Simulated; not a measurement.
# Calculated records

## Relaxing random alloy of the bcc W-Ti line, x = 0.5 (64 atoms)

The cell holds 64 atoms: 32 Ti and 32 W. Cell: a = 12.767 Å, b = 12.783 Å, c = 6.414 Å, α = 89.9°, β = 89.9°, γ = 90.0°. It derives from W (bcc W-Ti) and Ti, repeated 4×4×2. bcc W-Ti: 64 atoms, 32 of 64 W sites given to Ti at random, cell and internal coordinates interpolated linearly between the end members (Vegard's rule), displaced by a Gaussian of 0.02 Å. Lattice constants are starting values near those of PBE; then relaxed.

```
method                          : Kohn-Sham DFT, PBE, PAW (set soft_2), plane waves
program                         : unnamed code
settings of one run             : cutoff 420 eV, 2×2×3 k-mesh, Fermi-Dirac occupations, smearing width 0.1 eV, threads 8, repeats 1×1×1, PAW set soft 2
cost                            : 4 runs, 23 min in all on 8 threads of Arm Neoverse V2, shared host (the runs of this entry)
notes                           : The program’s warnings: slots ram shed. 247 levels are partly filled, by over 2 % (on the run’s k-points), as in a metal. The host structure and its lattice constant were typed by rule, without a check against the phase diagram. No spin–orbit coupling is included, so levels derived from the heavy atoms are approximate.
energy change in the relaxation : -29.04 meV/atom
r.m.s. displacement             : 0.08 Å
largest displacement            : 0.224 Å
free energy per atom            : -6442.2743 eV/atom
density                         : 11.76 g/cm³
pressure                        : 0.002984 GPa
r.m.s. force component          : 0.00314 eV/Å
wall time of the 4 DFT runs     : 23 min
```

Relaxation lowers the energy by 29.0 meV/atom and moves atoms by 0.08 Å r.m.s.; the r.m.s. force component goes from 0.39 to 0.0031 eV/Å. Displacements are taken in the final cell, so they leave out its strain. The cell shrank by 1.8 % in volume.

[Logs are printed without paths, hosts, clocks, repeated set-up lines and the standing remarks that a program may print on its own settings, such as how far it seeks lower states.]

[Hosts, paths, dates, database ids (printed as entryN), source tags and the programs' standing remarks are cut or masked in the printed files.]
